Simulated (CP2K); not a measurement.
# Inner-shell spectrum of succinimide

Aim: the absorption lines of gas-phase succinimide (C K edge), atom by atom, and how they depend on functional, basis and the core-level correction.

Method: linear-response TDDFT with core-valence separation, all-electron GAPW, in CP2K 2026.2.

## Step 1: The structure

Bond lengths: O1–C2 1.219 Å, C2–C3 1.500 Å, C3–C4 1.522 Å, C4–C5 1.500 Å, C5–O6 1.219 Å, C2–N7 1.354 Å, C5–N7 1.354 Å, C3–H8 1.094 Å, C3–H9 1.094 Å, C4–H10 1.094 Å, C4–H11 1.094 Å, N7–H12 1.007 Å. Angles: O1–C2–C3 125.6°, O1–C2–N7 125.4°, C3–C2–N7 109.0°, C2–C3–C4 104.3°, C2–C3–H8 109.9°, C2–C3–H9 109.9°, C4–C3–H8 111.4°, C4–C3–H9 111.4°, H8–C3–H9 109.7°, C3–C4–C5 104.3°, C3–C4–H10 111.4°, C3–C4–H11 111.4°, C5–C4–H10 109.9°, C5–C4–H11 109.9°.

## Step 2: Relaxing the start structure

The start structure is a rough guess, built from the bonding pattern.

run.inp reads:

```
&GLOBAL
  PROJECT mol
  RUN_TYPE GEO_OPT
  PRINT_LEVEL LOW
  PREFERRED_DIAG_LIBRARY SCALAPACK
&END GLOBAL
&MOTION
  &GEO_OPT
    OPTIMIZER BFGS
    MAX_ITER 60
    MAX_FORCE 6.0E-4
    MAX_DR 6.0E-3
    RMS_DR 3.0E-3
  &END GEO_OPT
&END MOTION
&FORCE_EVAL
  &DFT
    BASIS_SET_FILE_NAME BASIS_MOLOPT_UZH
    POTENTIAL_FILE_NAME POTENTIAL_UZH
    CHARGE 0
    &MGRID
      CUTOFF 320
      REL_CUTOFF 40
    &END MGRID
    &SCF
      EPS_SCF 1.0E-6
      MAX_SCF 60
    &END SCF
    &XC
      &XC_FUNCTIONAL PBE
      &END XC_FUNCTIONAL
    &END XC
  &END DFT
  &SUBSYS
    &CELL
      ABC 12 12 12
      PERIODIC XYZ
    &END CELL
    &TOPOLOGY
      &CENTER_COORDINATES
      &END CENTER_COORDINATES
    &END TOPOLOGY
    &COORD
      O     2.365200    0.408700    0.696100
      C     1.195900    0.281700    0.374200
      C     0.567400   -0.974700   -0.150900
      C    -0.886800   -0.595600   -0.392000
      C    -0.966700    0.845500    0.015500
      O    -1.969200    1.538700   -0.022800
      N     0.255100    1.254200    0.433600
      H     0.653700   -1.773300    0.591400
      H     1.059800   -1.278400   -1.079100
      H    -1.562900   -1.195400    0.223800
      H    -1.156800   -0.700500   -1.446700
      H     0.445200    2.189200    0.756900
    &END COORD
    &KIND O
      BASIS_SET TZV2P-MOLOPT-PBE-GTH-q6
      POTENTIAL GTH-PBE-q6
    &END KIND
    &KIND C
      BASIS_SET TZV2P-MOLOPT-PBE-GTH-q4
      POTENTIAL GTH-PBE-q4
    &END KIND
    &KIND N
      BASIS_SET TZV2P-MOLOPT-PBE-GTH-q5
      POTENTIAL GTH-PBE-q5
    &END KIND
    &KIND H
      BASIS_SET TZV2P-MOLOPT-PBE-GTH-q1
      POTENTIAL GTH-PBE-q1
    &END KIND
  &END SUBSYS
&END FORCE_EVAL
```

Launch:

```console
$ OMP_NUM_THREADS=4 cp2k.psmp -i run.inp -o run.out
```

Numbers of over 12 decimals in the logs are rounded to 6 here.

The program printed:

```text
 [... set-up and first SCF ...]
    16 DIIS/Diag.  0.80E-06    0.5     0.00000053       -67.7451483323 -8.10E-13
  *** SCF run converged in    16 steps ***
  Electronic density on regular grids:        -37.9999999793        0.0000000207
  Core density on regular grids:               37.9999999979       -0.0000000021
  Total charge density on r-space grids:        0.0000000187
  Total charge density g-space grids:           0.0000000187
  Overlap energy of the core charge distribution:               2.14477e-06
[...]
Total charge density on r-space grids:        0.0000000478
  Total charge density g-space grids:           0.0000000478
  Overlap energy of the core charge distribution:               1.92099e-06
  Self energy of the core charge distribution:               -168.289229
  Core Hamiltonian energy:                                     50.249357
  Hartree energy:                                              68.594414
  Exchange-correlation energy:                                -18.306183
  Total energy:                                               -67.751640
 ENERGY| Total FORCE_EVAL ( QS ) energy [hartree]            -67.751640
```

Elapsed: 94 s, on 4 threads of Arm Neoverse V1, shared host; peak memory 1.1 GiB; 4.8 min of CPU time.

The optimisation converged. Bond lengths (Å): O1–C2 1.219, C2–C3 1.527, C2–N7 1.394, C3–C4 1.537, C4–C5 1.528, C5–O6 1.219, C5–N7 1.393, C–H 1.097, N–H 1.018.

## Step 3: C K edge, PBEh(45%), aug-cc-pVDZ

One atom of each bonding pattern is excited: C2 (bonded to C, N and O), counted 2 times and C3 (bonded to 2 C and 2 H), counted 2 times.

run.inp reads:

```
&GLOBAL
  PROJECT mol
  RUN_TYPE ENERGY
  PRINT_LEVEL LOW
  PREFERRED_DIAG_LIBRARY SCALAPACK
&END GLOBAL
&FORCE_EVAL
  &DFT
    BASIS_SET_FILE_NAME EMSL_BASIS_SETS
    POTENTIAL_FILE_NAME POTENTIAL
    AUTO_BASIS RI_XAS MEDIUM
    CHARGE 0
    &MGRID
      CUTOFF 300
      REL_CUTOFF 50
      NGRIDS 5
    &END MGRID
    &QS
      METHOD GAPW
    &END QS
    &POISSON
      PERIODIC NONE
      PSOLVER WAVELET
    &END POISSON
    &SCF
      SCF_GUESS ATOMIC
      EPS_SCF 1.0E-07
      MAX_SCF 60
    &END SCF
    &XC
      &XC_FUNCTIONAL
        &HYB_GGA_XC_PBEH
          _BETA 0.45
        &END HYB_GGA_XC_PBEH
      &END XC_FUNCTIONAL
      &HF
        FRACTION 0.45
        &MEMORY
          MAX_MEMORY 6000
        &END MEMORY
      &END HF
    &END XC
    &XAS_TDP
      &DONOR_STATES
        DEFINE_EXCITED BY_INDEX
        ATOM_LIST 2 3
        STATE_TYPES 1s 1s
        N_SEARCH 7
        LOCALIZE
      &END DONOR_STATES
      TAMM_DANCOFF T
      N_EXCITED 30
      GRID C 150 200
      &KERNEL
        RI_REGION 3
        &XC_FUNCTIONAL
          &HYB_GGA_XC_PBEH
            _BETA 0.45
          &END HYB_GGA_XC_PBEH
        &END XC_FUNCTIONAL
        &EXACT_EXCHANGE
          FRACTION 0.45
        &END EXACT_EXCHANGE
      &END KERNEL
    &END XAS_TDP
    &LOCALIZE
    &END LOCALIZE
  &END DFT
  &SUBSYS
    &CELL
      ABC 13 13 13
      PERIODIC NONE
    &END CELL
    &TOPOLOGY
      &CENTER_COORDINATES
      &END CENTER_COORDINATES
    &END TOPOLOGY
    &COORD
      O     2.404292    0.432335    0.695895
      C     1.240514    0.267486    0.373675
      C     0.565274   -0.997276   -0.150823
      C    -0.902342   -0.609526   -0.390511
      C    -1.004743    0.862573    0.006108
      O    -1.979351    1.593951   -0.020965
      N     0.262474    1.259054    0.428292
      H     0.694950   -1.792940    0.593934
      H     1.090014   -1.324375   -1.057674
      H    -1.613985   -1.183957    0.215856
      H    -1.220323   -0.713757   -1.435758
      H     0.463225    2.206434    0.741970
    &END COORD
    &KIND O
      BASIS_SET aug-cc-pVDZ
      POTENTIAL ALL
    &END KIND
    &KIND C
      BASIS_SET aug-cc-pVDZ
      POTENTIAL ALL
    &END KIND
    &KIND N
      BASIS_SET aug-cc-pVDZ
      POTENTIAL ALL
    &END KIND
    &KIND H
      BASIS_SET aug-cc-pVDZ
      POTENTIAL ALL
    &END KIND
  &END SUBSYS
&END FORCE_EVAL
```

The program printed:

```text
[banner, memory and clock lines left out]
 [... set-up lines ...]
 [... banner ...]
 TOTAL NUMBERS AND MAXIMUM NUMBERS
  Total number of            - Atomic kinds:                                   4
                             - Atoms:                                         12
                             - Shell sets:                                    81
                             - Shells:                                        88
                             - Primitive Cartesian functions:                154
                             - Cartesian basis functions:                    220
                             - Spherical basis functions:                    206
  Maximum angular momentum of the orbital basis functions:                     2
 SCF PARAMETERS         Density guess:                                    ATOMIC
                        max_scf:                                              60
                        max_scf_history:                                       0
                        max_diis:                                              4
                        eps_scf:                                        1.00E-07
                        eps_scf_history:                                0.00E+00
                        eps_diis:                                       1.00E-01
                        eps_eigval:                                     1.00E-05
                        level_shift [a.u.]:                             0.000000
                        Mixing method:                           DIRECT_P_MIXING
                        No outer SCF
 Extrapolation method: initial_guess
 Number of electrons:                                                         52
 Number of occupied orbitals:                                                 26
 Number of molecular orbitals:                                                26
 Number of orbital functions:                                                206
 Number of independent orbital functions:                                    206
 SCF WAVEFUNCTION OPTIMIZATION
  Step     Update method      Time    Convergence         Total energy    Change
     1 P_Mix/Diag. 0.40E+00   11.8     0.46352420      -362.3552894743 -3.62E+02
     2 P_Mix/Diag. 0.40E+00    1.8     0.25742176      -361.2998600797  1.06E+00
     3 P_Mix/Diag. 0.40E+00    1.8     0.16878645      -360.8226024456  4.77E-01
     4 P_Mix/Diag. 0.40E+00    1.8     0.10822650      -360.5955138394  2.27E-01
     5 P_Mix/Diag. 0.40E+00    1.8     0.06946234      -360.4812904449  1.14E-01
     6 DIIS/Diag.  0.49E-02    1.8     0.05964980      -360.4209391582  6.04E-02
     7 DIIS/Diag.  0.14E-02    1.8     0.00112520      -360.3426523590  7.83E-02
     8 DIIS/Diag.  0.95E-03    1.8     0.00151251      -360.3426600151 -7.66E-06
     9 DIIS/Diag.  0.91E-03    1.8     0.00054733      -360.3426620437 -2.03E-06
    10 DIIS/Diag.  0.35E-03    1.8     0.00030375      -360.3426624642 -4.20E-07
    11 DIIS/Diag.  0.62E-04    1.8     0.00003843      -360.3426626138 -1.50E-07
    12 DIIS/Diag.  0.19E-04    1.8     0.00000877      -360.3426626182 -4.45E-09
    13 DIIS/Diag.  0.91E-05    1.8     0.00000458      -360.3426626184 -2.10E-10
    14 DIIS/Diag.  0.23E-05    1.8     0.00000094      -360.3426626185 -4.68E-11
    15 DIIS/Diag.  0.47E-06    1.8     0.00000029      -360.3426626185 -5.51E-12
    16 DIIS/Diag.  0.31E-06    1.8     0.00000013      -360.3426626185  0.00E+00
    17 DIIS/Diag.  0.12E-06    1.8     0.00000006      -360.3426626185 -5.68E-14
  *** SCF run converged in    17 steps ***
  Electronic density on regular grids:        -38.9772488115       13.0227511885
  Core density on regular grids:               52.0000000000       -0.0000000000
  Hard and soft densities (Lebedev):         -253.4704088226     -240.4476570583
  Total Rho_soft + Rho1_hard - Rho1_soft      -52.0000005758
  Total charge density (r-space):              -0.0000005758
  Total Rho_soft + Rho0_soft (g-space):        -0.0000006680
  Overlap energy of the core charge distribution:               6.4589e-06
  Self energy of the core charge distribution:               -317.123173
  Core Hamiltonian energy:                                    -47.288595
  Hartree energy:                                             109.031556
  Exchange-correlation energy:                                -11.182211
  Hartree-Fock Exchange energy:                               -20.507965
  GAPW| Exc from hard and soft atomic rho1:                   -15.593363
  GAPW| local Eh = 1 center integrals:                        -57.678918
  Total energy:                                              -360.342663
  !===========================================================================!
  !                              XAS TDP                                      !
  !    Starting TDDFPT driven X-rays absorption spectroscopy calculations     !
  !===========================================================================!
  # Create and initialize the XAS_TDP environment
 LOCALIZE| The spread relative to a set of orbitals is computed
 LOCALIZE| Orbitals to be localized: Those with index between          1 and        7
 LOCALIZE| Spread defined by the Berry phase operator
 LOCALIZE| Optimal unitary transformation generated by Jacobi algorithm
  XAS_TDP| Reference calculation: Restricted Closed-Shell Kohn-Sham
  XAS_TDP| Tamm-Dancoff Approximation (TDA): On
  XAS_TDP| Transition Dipole Representation: VELOCITY
  XAS_TDP| EPS_PGF_XAS: 1.0E-05 (= EPS_PGF_ORB)
  XAS_TDP| EPS_FILTER: 1.0E-10
  XAS_TDP| Radial Grid(s) Info: Kind,  na,  nr
                                   C, 150, 200
  XAS_TDP| RI Region's Radius:  3.00 Ang
  XAS_TDP| XC Kernel Functional(s) used for the kernel:
 [... set-up lines ...]
  XAS_TDP| Exact Exchange Kernel: Yes
  EXACT_EXCHANGE| Scale: 0.450
  EXACT_EXCHANGE| Potential : Coulomb
  EXACT_EXCHANGE| EPS_SCREENING: 1.0E-08
  XAS_TDP| Overlap matrix occupation:  1.00
  # Localizing core orbitals for better identification
    Spread Functional     sum_in -w_i ln(|z_in|^2)    sum_in w_i(1-|z_in|^2)
                          sum_in w_i(1-|z_in|^2)/n
    Initial Spread (Berry) :                 6.0170840899        5.7848787299
                                             0.8264112471
    Localization by iterative Jacobi rotation
    Localization  for spin   1 converged in      3 iterations
    Spread Functional     sum_in -w_i ln(|z_in|^2)    sum_in w_i(1-|z_in|^2)
                          sum_in w_i(1-|z_in|^2)/n
    Total Spread (Berry) :                   0.5715139056        0.5709747413
                                             0.0815678202
  # Diagonalize localized MOs wrt the KS matrix in the subspace of each excited
    atom for better donor state identification.
  # Assign the relevant subset of the    7  lowest energy MOs to excited atoms
                    Associated    Associated        Distance to   MO spread (Ang^2)
  Spin  MO index    atom index     atom kind    MO center (Ang)   -w_i ln(|z_ij|^2)
     1         5             2             C          9.171E-05           2.755E-02
     1         7             3             C          2.026E-05           2.756E-02
  # Integrating the xc kernel on the atomic grids ...
      Excited atom, natoms in RI_REGION:
                 2                    9
                 3                   10
  # Computing the RI 3-center Coulomb integrals ...
  # Computing the RI 3-center Exchange integrals for batch    1(/   1) of 2 atoms of kind: C
  # Start of calculations for donor state of type 1s for atom   2 of kind C
    The following localized MO(s) have been associated with the donor state(s)
    based on the overlap with the components of a minimal STO basis:
                                             Spin   MO index     overlap(sum)
                                                1          5          0.99884
    The next best overlap for spin 1 is 0.00000 for MO with index    1
    Mulliken population analysis retricted to the associated MO(s) yields:
                                                  Spin  MO index     charge
                                                     1         5      0.999
    Calculations done:
    First singlet XAS excitation energy (eV):                283.143268
  # Start of calculations for donor state of type 1s for atom   3 of kind C
    The following localized MO(s) have been associated with the donor state(s)
    based on the overlap with the components of a minimal STO basis:
                                             Spin   MO index     overlap(sum)
                                                1          7          0.99120
    The next best overlap for spin 1 is 0.00000 for MO with index    1
    Mulliken population analysis retricted to the associated MO(s) yields:
                                                  Spin  MO index     charge
                                                     1         7      0.991
    Calculations done:
    First singlet XAS excitation energy (eV):                283.732173
  !===========================================================================!
  !     End of TDDFPT driven X-rays absorption spectroscopy calculations      !
  !===========================================================================!
 ENERGY| Total FORCE_EVAL ( QS ) energy [hartree]           -360.342663
```

Elapsed: 48 s, on 4 threads; peak memory 2.4 GiB; 2.6 min of CPU time.

206 basis functions. The leading line of an atom is its first one with 35 % of the strongest within 2.5 eV of its lowest line over the strength cut. The first lines with a strength over 0.0015, states within 0.01 eV together:

```
                               atom  energy (eV)  states  strength, one atom
 C2 (bonded to C, N and O), 2 alike       283.14       1              0.0740
                                          288.92       1              0.0019
                                          289.07       1              0.0078
                                          289.81       1              0.0102
                                          289.91       1              0.0108
                                          289.92       1              0.0020
                                          290.51       1              0.0033
C3 (bonded to 2 C and 2 H), 2 alike       284.48       1              0.0092
                                          284.79       1              0.0108
                                          285.72       1              0.0120
                                          285.82       1              0.0095
                                          286.13       1              0.0043
                                          286.81       1              0.0221
                                          286.97       1              0.0065
```

On this uncorrected scale the thresholds (GW2X ionisation energy less its shift, from the run below) lie at C2 289.8 and C3 287.0 eV; lines above them are discretised continuum.

Broadened with Gaussians of full width 0.5 eV, alike atoms added (oscillator strength per eV; rows of zeros left out):

```
E (eV)    sum     C2     C3
282.50  0.003  0.003  0.000
282.75  0.051  0.051  0.000
283.00  0.221  0.221  0.000
283.25  0.245  0.244  0.000
283.50  0.071  0.068  0.003
283.75  0.010  0.005  0.005
284.00  0.005  0.000  0.005
284.25  0.021  0.000  0.021
284.50  0.050  0.000  0.050
284.75  0.055  0.000  0.055
285.00  0.026  0.000  0.026
285.25  0.009  0.000  0.009
285.50  0.038  0.000  0.038
285.75  0.082  0.000  0.082
286.00  0.058  0.000  0.058
286.25  0.023  0.000  0.023
286.50  0.034  0.000  0.034
286.75  0.102  0.000  0.102
287.00  0.115  0.000  0.115
287.25  0.086  0.000  0.086
287.50  0.076  0.001  0.075
287.75  0.075  0.002  0.073
288.00  0.051  0.001  0.049
288.25  0.016  0.001  0.015
288.50  0.017  0.004  0.013
288.75  0.042  0.017  0.026
289.00  0.062  0.035  0.026
289.25  0.055  0.024  0.031
289.50  0.067  0.025  0.042
289.75  0.098  0.074  0.024
290.00  0.087  0.071  0.016
290.25  0.052  0.030  0.023
290.50  0.067  0.049  0.018
290.75  0.077  0.061  0.016
291.00  0.060  0.027  0.033
```

(Continued in part 2 of 3.)

[Banner, clock and machine lines of the logs are left out without a mark of their own.]

[Logs are printed without paths, hosts, clocks, repeated set-up lines and the standing remarks that a program may print on its own settings, such as how far it seeks lower states.]

[Hosts, paths, dates, database ids (printed as entryN), source tags and the programs' standing remarks are cut or masked in the printed files.]
